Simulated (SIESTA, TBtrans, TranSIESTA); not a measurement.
# Ag chain with CO on top of one atom: electron transport, part 4 of 4

Which level of theory is enough for the transmission of Ag chain with CO on top of one atom? The current runs along the third cell vector; the first and last atoms are layers of the leads.

SIESTA 5.4.2, TranSIESTA 5.4.2 and TBtrans 5.4.2; PBE, numerical atomic orbitals (DZP), PseudoDojo norm-conserving files converted to PSML; other levels are named step by step (the session's first sound run).

So far, conductance (G₀): step 4 (transmission at zero bias, case PBE, DZP) 0.100; step 6 (T(E) at 0 V, case basis SZ) 0.0897; step 8 (T(E) at 0 V, case basis SZP) 0.182; step 10 (T(E) at 0 V, case basis TZP, energy shift 0.002 Ry) 0.0829; step 12 (transmission at zero bias, case basis DZ) 0.0650. Also open channels of the lead: 1.000 in steps 4, 6, 8, 10 and 12.

**14. Self-consistent junction, 0 V: mesh = 450**

This step: PBE, numerical atomic orbitals (DZP), PseudoDojo norm-conserving files converted to PSML; open system by non-equilibrium Green functions (TranSIESTA 5.4.2).

Changed here: mesh cutoff 450 Ry. The real-space mesh must resolve the hardest pseudopotential. The electrode was run again at this level first.

Input file DEV.fdf:

```
SystemLabel DEV
NumberOfAtoms 13
NumberOfSpecies 3
%block ChemicalSpeciesLabel
  1 47 Ag
  2 6 C
  3 8 O
%endblock ChemicalSpeciesLabel
LatticeConstant 1.0 Ang
%block LatticeVectors
  9.000000 0.000000 0.000000
  0.000000 9.000000 0.000000
  0.000000 0.000000 29.260000
%endblock LatticeVectors
AtomicCoordinatesFormat Ang
%block AtomicCoordinatesAndAtomicSpecies
  4.500000 4.500000 1.330000 1
  4.500000 4.500000 3.990000 1
  4.500000 4.500000 6.650000 1
  4.500000 4.500000 9.310000 1
  4.500000 4.500000 11.970000 1
  4.500000 4.500000 14.630000 1
  6.314200 4.500000 14.630000 2
  7.474200 4.500000 14.630000 3
  4.500000 4.500000 17.290000 1
  4.500000 4.500000 19.950000 1
  4.500000 4.500000 22.610000 1
  4.500000 4.500000 25.270000 1
  4.500000 4.500000 27.930000 1
%endblock AtomicCoordinatesAndAtomicSpecies
XC.Functional GGA
XC.Authors PBE
PAO.BasisSize DZP
PAO.EnergyShift 0.01 Ry
PAO.SplitNorm 0.15
Mesh.Cutoff 450 Ry
ElectronicTemperature 300 K
Spin non-polarized
MaxSCFIterations 200
SCF.MustConverge true
SCF.DM.Tolerance 0.002
SCF.H.Tolerance 0.03 eV
TS.SCF.DM.Tolerance 0.0001
TS.SCF.H.Tolerance 2.205e-04 Ry
SCF.Mixer.Method Pulay
SCF.Mixer.Weight 0.1
SCF.Mixer.History 10
WriteMullikenPop 1
%block kgrid.MonkhorstPack
  1 0 0 0.0
  0 1 0 0.0
  0 0 6 0.0
%endblock kgrid.MonkhorstPack
%block TS.Elecs
  Left
  Right
%endblock TS.Elecs
%block TS.Elec.Left
  HS ELEC.TSHS
  DM-init bulk
  chemical-potential Left
  semi-inf-direction -A3
  electrode-position 1
  bulk true
  Eta 0.0001 eV
  Out-of-core true
  tbt.Out-of-core false
%endblock TS.Elec.Left
%block TS.Elec.Right
  HS ELEC.TSHS
  DM-init bulk
  chemical-potential Right
  semi-inf-direction +A3
  electrode-position end -1
  bulk true
  Eta 0.0001 eV
  Out-of-core true
  tbt.Out-of-core false
%endblock TS.Elec.Right
%block TS.ChemPots
  Left
  Right
%endblock TS.ChemPots
%block TS.ChemPot.Left
  mu V/2
  contour.eq
    begin
      C-Left
      T-Left
    end
%endblock TS.ChemPot.Left
%block TS.Contour.C-Left
  part circle
  from -110.0 eV + V/2 to -10 kT + V/2
  points 40
  method g-legendre
%endblock TS.Contour.C-Left
%block TS.Contour.T-Left
  part tail
  from prev to inf
  points 10
  method g-fermi
%endblock TS.Contour.T-Left
%block TS.ChemPot.Right
  mu -V/2
  contour.eq
    begin
      C-Right
      T-Right
    end
%endblock TS.ChemPot.Right
%block TS.Contour.C-Right
  part circle
  from -110.0 eV - V/2 to -10 kT - V/2
  points 40
  method g-legendre
%endblock TS.Contour.C-Right
%block TS.Contour.T-Right
  part tail
  from prev to inf
  points 10
  method g-fermi
%endblock TS.Contour.T-Right
TS.Elecs.Neglect.Principal true
TS.Contours.Eq.Pole 2.5 eV
%block TS.Contours.nEq
  neq
%endblock TS.Contours.nEq
%block TS.Contour.nEq.neq
  part line
  from -|V|/2 - 5 kT to |V|/2 + 5 kT
  delta 0.02 eV
  method mid-rule
%endblock TS.Contour.nEq.neq
SaveElectrostaticPotential true
DM.UseSaveDM true
SolutionMethod transiesta
TS.Voltage 0 eV
TS.SCF.dQ.Converge false
TS.Contours.nEq.Eta 0.005 eV
```

On the command line:

```
$ OMP_NUM_THREADS=1 mpirun -n 2 siesta DEV.fdf > dzp.v0.scf0.out
```

The program printed:

```text
[...]
initatomlists: Number of atoms, orbitals, and projectors:     13   235   219
siesta: k-grid: Number of k-points = 4
ts: Voltage                                         =    0.0000 Volts
Attempting to read DM, EDM from TSDE file... Failed...
Attempting to read DM from file... Failed...
InitMesh: MESH = 120 x 120 x 384 = 5529600
[...]
iscf     Eharris(eV)        E_KS(eV)     FreeEng(eV)     dDmax    Ef(eV) dHmax(eV)
[...]
ts-scf:    6   -55367.941190   -55367.923368   -55367.923368  0.000992 -4.211954  0.007686
[...]
ts-q:   104.606    56.648     0.363    56.648     0.363 -0.199E-01
ts-scf:    9   -55367.917943   -55367.918187   -55367.918187  0.000092 -4.211954  0.000561
[...]
SCF Convergence by DM+H criterion
max |DM_out - DM_in|         :     0.0000923120
max |H_out - H_in|      (eV) :     0.0005609208
     Q(TS) - Q(dev)          :    -0.0198797029
SCF cycle converged after 9 iterations
Total charge                  [Q]  :    218.98012
Excess charge                [dQ]  : -1.98797E-02
siesta:         Total =  -46973.656951
siesta:         Fermi =      -4.211954
dhscf: Vacuum level (max, mean) =    0.052915   -0.060937 eV
Job completed
```

Wall time 61 s (2 MPI ranks of Arm Neoverse V1, shared host); peak memory 1.1 GiB.

The open region is not held to a fixed charge; it ends 0.020 electron under neutrality, which is small. The largest force on an atom between the electrode layers and over 3 Å from them is 4.0 eV/Å, so this geometry lies far from its minimum at this level.

**15. Transmission at zero bias: mesh = 450**

This step: PBE, numerical atomic orbitals (DZP), PseudoDojo norm-conserving files converted to PSML; open system by non-equilibrium Green functions (TBtrans 5.4.2).

Input file TBT.fdf:

```
TS.Voltage 0 eV
%block TBT.k
  1 0 0 0.0
  0 1 0 0.0
  0 0 1 0.0
%endblock TBT.k
%block TBT.Contour.line
  from -2.0125 eV to 2.0125 eV
  delta 0.025 eV
  method mid-rule
%endblock TBT.Contour.line
TBT.T.Bulk true
TBT.DOS.Gf true
TBT.T.Eig 3
TBT.Elecs.Eta 0.0001 eV
TBT.DOS.A true
TBT.Current.Orb true
%include DEV.fdf
```

On the command line:

```
$ OMP_NUM_THREADS=1 mpirun -n 2 tbtrans TBT.fdf > dzp.v0.tbt0.out
```

The program printed:

```text
[set-up: chosen lines alone; mixer, timer, moment and ruler lines and repeats of a warning are left out throughout]
                           *  WELCOME TO TBtrans  *
reinit: Reading from file TBT.fdf
reinit: System Label: DEV
tbt: Number of transport k-points = 1
tbt: Electronic temperature (reference)             =  300.0000 K
tbt: No applied bias
tbt:           >> Electrodes <<
tbt: >> Left
tbt:   Chemical shift                               =    0.000000 eV
tbt:   Electronic temperature                       =  300.000000 K
[...]
tbt:   Electronic temperature                       =  300.000000 K
tbt:   Electrode self-energy imaginary Eta          =  0.1000E-03 eV
ts:              >> TBtrans contour <<
 Left principal cell is perfect!
 Right principal cell is perfect!
Region (7): [A]-device
  [ 4 -- 10 ]
  [ 1 -- 3 ]
  [ 4 -- 5 ]
  [ 11 -- 13 ]
  [ 9 -- 10 ]
Region (4): [TRI] device region
tbt: [memory] sum of electrode and sparse: 865.488 kB
tbt: Estimated file size of DEV.TBT.nc: 5.604 MB
[...]
Currents (ensure entire Fermi function window):
Left -> Right, V [V] / I [A]:  0.00000     V /  0.00000     A
Left -> Right, V [V] / P [W]:  0.00000     V /  0.00000     W
```

Run time: 2.5 s. Hardware: 2 MPI ranks; peak memory 0.22 GiB.

One spin; set to 0 where a lead has no channel. Transmission against energy, zero at the Fermi level:

| energy (eV) | transmission |
| --- | --- |
| -2.000 | 0.604 |
| -1.900 | 0.400 |
| -1.800 | 0.220 |
| -1.700 | 0.0948 |
| -1.600 | 0.0259 |
| -1.500 | 0.00374 |
| -1.400 | 0 |
| -1.300 | 0 |
| -1.200 | 0 |
| -1.100 | 0.981 |
| -1.000 | 0.437 |
| -0.900 | 0.358 |
| -0.800 | 0.348 |
| -0.700 | 0.357 |
| -0.600 | 0.367 |
| -0.500 | 0.368 |
| -0.400 | 0.352 |
| -0.300 | 0.314 |
| -0.200 | 0.253 |
| -0.100 | 0.176 |
| 0.000 | 0.0985 |
| 0.100 | 0.0374 |
| 0.200 | 0.00507 |
| 0.300 | 0.00172 |
| 0.400 | 0.0189 |
| 0.500 | 0.0461 |
| 0.600 | 0.0748 |
| 0.700 | 0.0999 |
| 0.800 | 0.119 |
| 0.900 | 0.130 |
| 1.000 | 0.134 |
| 1.100 | 0.131 |
| 1.200 | 0.121 |
| 1.300 | 0.106 |
| 1.400 | 0.0872 |
| 1.500 | 0.0659 |
| 1.600 | 0.0445 |
| 1.700 | 0.0251 |
| 1.800 | 0.0100 |
| 1.900 | 0.00141 |
| 2.000 | 7.8e-4 |

The conductance is 0.100 G0, within 0.5 % of that of the case PBE, DZP. At the Fermi level one eigenchannel carries it, with T = 0.098. The thermopower is positive, since T(E) falls through the Fermi level. By hand: Mott's formula S = −(π²k²T/3e) d ln T/dE has the factor 7.33 µV/K × eV at 300 K; T(−0.05 eV) = 0.1363 and T(+0.05 eV) = 0.06485 give a slope of -7.43 per eV and S ≈ 54.5 µV/K, against 51.0 from the full integral.

**16. What came out**

```json
{
  "conductance, PBE, DZP": "0.100 G₀",
  "conductance, basis SZ": "0.0897 G₀",
  "conductance, basis SZP": "0.182 G₀",
  "conductance, basis TZP, energy shift 0.002 Ry": "0.0829 G₀",
  "conductance, basis DZ": "0.0650 G₀",
  "conductance, mesh cutoff 450 Ry": "0.100 G₀"
}
```

**Reading.** The conductance is 0.100 G0 by PBE, DZP and spans 0.0650 (basis DZ) to 0.182 G0 (basis SZP) over the 5 levels of the ladder counted here; side tests aren't counted. So the choice decides the result. In the case PBE, DZP the junction passes 10 % of what the lead's channels allow. Among rungs that give a conductance the cost spans 1.3 to 2.4 core-minutes on shared hosts, where costs within about 30 % count as alike and the number of cycles enters too; no other level comes within 10 % of the conductance by PBE, DZP. The geometry stands as built, unrelaxed; at zero bias the first case bears forces up to 4.0 eV/Å on atoms away from the electrode layers. In the first case T(E) lies between 0.050 and 0.16 within 0.08 eV of the Fermi level, so small shifts of the levels move the conductance much. The leads are evenly spaced chains of single atoms, an idealisation: real ones can dimerise or buckle, and some carry moments. Of the session's 19 records, 5 are not shown: repeated electrode runs and relaxations, cycles of the same form as earlier ones, some side tests of settings, or summaries that rest on unsound runs.

[Logs are printed without paths, hosts, clocks, repeated set-up lines and the standing remarks that a program may print on its own settings, such as how far it seeks lower states.]

[Hosts, paths, dates, database ids (printed as entryN), source tags and the programs' standing remarks are cut or masked in the printed files.]

[The hand estimate by Mott's formula is printed only where it lies within 25 % of the full integral.]
